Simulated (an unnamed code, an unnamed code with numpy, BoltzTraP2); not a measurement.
# MgTlBr3 (invented, perovskite type): deformation potentials from strained cells, part 2 of 2

Wanted: volume and shear deformation potentials of MgTlBr3 (invented, perovskite type), with elastic constants from the same runs. The cell was relaxed beforehand at this level; its volume lies 6.9 % under that of the starting entry.

unnamed code; DFT PBEsol, scalar-relativistic, plane waves, PAW.

So far. Step 7 (Strained cell: along z, -0.5 %): The run ends at a pressure of 0.15 GPa. Step 8 (Strained cell: shear along [111], +0.5 %): The run ends at a pressure of 0.00 GPa.

## 9. Strained cell: shear along [111], -0.5 %

The same strain reversed: the difference of the two runs gives the linear term.

The cell differs from the one that the last finished run ended in (α 89.4 → 90.6°, β 89.4 → 90.6°, γ 89.4 → 90.6°).

input.yaml

```yaml
crystal:
  lattice:
    - [5.2344102819, -0.0261720514, -0.0261720514]
    - [-0.0261720514, 5.2344102819, -0.0261720514]
    - [-0.0261720514, -0.0261720514, 5.2344102819]
  atoms:
    - { symbol: Tl, position: [0.0, 0.0, 0.0] }
    - { symbol: Mg, position: [0.5, 0.5, 0.5] }
    - { symbol: Br, position: [0.5, 0.5, 0.0] }
    - { symbol: Br, position: [0.5, 0.0, 0.5] }
    - { symbol: Br, position: [0.0, 0.5, 0.5] }
kpoints:
  mp_grid: { grid: [4, 4, 4] }
hamiltonian:
  xc: pbesol
scf:
  occupations: { method: gaussian, width: 0.01 }
  n_extra_bands: 7
output:
  forces: true
  stress: true
  eigenvalues: true
  eigenstates:
    kpoints:
      - [0.0, 0.0, 0.0]
      - [0.0, 0.0, 0.5]
      - [0.0, 0.5, 0.0]
      - [0.5, 0.0, 0.0]
      - [0.0, 0.5, 0.5]
      - [0.5, 0.0, 0.5]
      - [0.5, 0.5, 0.0]
  write_potential: true
  volumetric_format: npy
```

Launch:

```
dft run input.yaml --threads 4 --pin off --max-ram 9216MiB --backend cpu --events-out ev --progress --plain --runs-dir out
```

Numbers of over 12 decimals in the logs are rounded to 6 here.

Output:

```text
[...]
Crystal: 5 atoms, lattice volume = 143.407 Å³
Basis set: ecut = 420 eV, 2829 PW (Γ), exchange–correlation on 72×72×72 points (8 copies of the dense FFT grid, shifted against one another)
Bands: 29, of which v1, the nominal top of the filled ones, is band 22 counted from 1 (21 counted from 0)
Symmetry: 12 space group operations
[...]
k-points: 13 of 64
[...]
k-point 0: bands = [... 18 lower, 2.8548, 3.0594, 3.0594, 3.1049, 6.5817, 9.4155, 9.4155, 9.5006, ... 3 higher]
  k-point 1: bands = [... 18 lower, 2.7470, 2.9128, 2.9965, 3.0814, 7.5772, 7.9288, 8.8770, 8.9421, ... 3 higher]
  k-point 2: bands = [... 18 lower, 2.6421, 3.0426, 3.0729, 3.1336, 6.9266, 8.5205, 8.5959, 8.9119, ... 3 higher]
  k-point 12: bands = [... 18 lower, 2.5866, 3.7235, 3.7235, 3.7335, 9.3254, 9.3254, 9.4038, 9.4943, ... 3 higher]
[key lines of the parts left out:]
SCF converged after 6 iterations
Free energy (F): -21422.922427 eV
Fermi energy:    5.157565 eV
P = ⅓ Tr σ = 0.0024 GPa (0.024 kbar)
```

It took 1.4 s on 4 threads of AMD EPYC 7R13 (Zen 3), shared host; peak memory 0.49 GiB.

From the run's Fermi level; bands 1 to 22 are filled. Levels at the listed points:

| k1 | k2 | k3 | band 20 (eV) | band 21 (eV) | band 22 (eV) | band 23 (eV) | band 24 (eV) | band 25 (eV) |
| --- | --- | --- | --- | --- | --- | --- | --- | --- |
| 0 | 0 | 0 | -2.098 | -2.098 | -2.053 | 1.424 | 4.258 | 4.258 |
| 0 | 0 | 0.5 | -2.115 | -2.085 | -2.024 | 1.769 | 3.363 | 3.438 |
| 0 | 0.5 | 0 | -2.115 | -2.085 | -2.024 | 1.769 | 3.363 | 3.438 |
| 0.5 | 0 | 0 | -2.115 | -2.085 | -2.024 | 1.769 | 3.363 | 3.438 |
| 0 | 0.5 | 0.5 | -2.686 | -2.587 | -1.427 | 2.496 | 3.16 | 3.228 |
| 0.5 | 0 | 0.5 | -2.686 | -2.587 | -1.427 | 2.496 | 3.16 | 3.228 |
| 0.5 | 0.5 | 0 | -2.686 | -2.587 | -1.427 | 2.496 | 3.16 | 3.228 |

The run ends at a pressure of 0.00 GPa.

## 10. Deformation potentials

Levels of different cells share no zero. Differences between bands need none; single edges are taken against the potential at the nuclei and a deep semicore band.

This step: DFT PBEsol, scalar-relativistic, plane waves, PAW (unnamed code with numpy post-processing).

This step gave:

| Property | Result |
| --- | --- |
| bulk modulus | 30.6 GPa |
| conduction volume potential | -1.358 eV, from the deepest semicore band |
| valence volume potential | 2.242 eV, from the deepest semicore band |
| C11 | 56.9 GPa |
| C12 | 17.5 GPa |
| C44 | 14.2 GPa |
| Ξu of the X valleys | 2.485 eV, Herring-Vogt Xi_u of that conduction valley |
| effective acoustic potentials | 1.36 eV, electrons, as the scattering model takes them: the volume part, with a shear part where a uniaxial potential or b and d were obtained; below cubic symmetry the r.m.s. over the strain directions that were run, each counted once |
| volume deformation potential of the gap | -3.6 eV, dE_gap/dlnV |
| pressure coefficient of the gap | 117.6 meV/GPa |

Central differences at +-0.005; hydro per unit volume strain; trig: xy = yz = xz; mean over a degenerate set; potential at the nuclei: smooth potential under a Gaussian of 0.2 Å, mean over atoms; neither reference gives absolute potentials. Deformation, by row:

| strain | band | point | kx (Å⁻¹) | ky (Å⁻¹) | kz (Å⁻¹) | dE/d(strain), from the electrostatic potential at the nuclei (eV) | the same from the deepest semicore band (eV) | lowest branch less the mean (eV) | highest branch less the mean (eV) |
| --- | --- | --- | --- | --- | --- | --- | --- | --- | --- |
| hydro | conduction | Γ | 0 | 0 | 0 | -3.944 | -1.358 | - | - |
| hydro | conduction | X | 0 | 0 | -0.6 | 0.309 | 2.895 | - | - |
| hydro | valence | M | 0 | -0.6 | -0.6 | -0.344 | 2.242 | - | - |
| zz | conduction | Γ | 0 | 0 | 0 | -3.944 | -1.356 | - | - |
| zz | conduction | X | 0 | 0 | -0.6 | 1.965 | 4.553 | - | - |
| zz | conduction | X | 0 | -0.6 | 0 | -0.52 | 2.067 | - | - |
| zz | valence | M | 0 | -0.6 | -0.6 | -1.35 | 1.237 | - | - |
| zz | valence | M | -0.6 | -0.6 | 0 | 1.665 | 4.252 | - | - |
| trig | conduction | Γ | 0 | 0 | 0 | 0.011 | 0.004 | - | - |
| trig | conduction | X | 0 | 0 | -0.6 | 0.007 | 0.001 | - | - |
| trig | valence | M | 0 | -0.6 | -0.6 | 0.007 | 0.001 | - | - |

One per cent more volume, by uniform scaling, moves the gap of 2.85 eV by -36 meV.

## 11. What came out

* bulk modulus: 30.6 GPa
* conduction volume potential: -1.358 eV, from the deepest semicore band
* valence volume potential: 2.242 eV, from the deepest semicore band
* C11: 56.9 GPa
* C12: 17.5 GPa
* C44: 14.2 GPa
* Ξu of the X valleys: 2.485 eV, Herring-Vogt Xi_u of that conduction valley
* effective acoustic potentials: 1.36 eV, electrons, as the scattering model takes them: the volume part, with a shear part where a uniaxial potential or b and d were obtained; below cubic symmetry the r.m.s. over the strain directions that were run, each counted once
* volume deformation potential of the gap: -3.6 eV, dE_gap/dlnV
* pressure coefficient of the gap: 117.6 meV/GPa

**Reading.** The gap changes by -3.60 eV per unit of uniform volume strain, and by 118 meV per GPa of hydrostatic pressure. Uniform shrinking of the cell opens the gap. Strain of the matching symmetry splits the higher X valleys, which are nearly empty at low doping. Differences between bands need no reference. Shifts of a single edge depend on the reference, and neither one used here is absolute. Spin–orbit coupling is left out, which can shift and split bands of the heavier elements. The structure was built on a prototype and is not known to exist; its stability against other structures was not tested. A zone-centre mode is imaginary: this structure is unstable and would distort.

[Launcher and loader lines and one remark on files are left out of these logs.]

[Logs are printed without paths, hosts, clocks, repeated set-up lines and the standing remarks that a program may print on its own settings, such as how far it seeks lower states.]

[Hosts, paths, dates, database ids (printed as entryN), source tags and the programs' standing remarks are cut or masked in the printed files.]
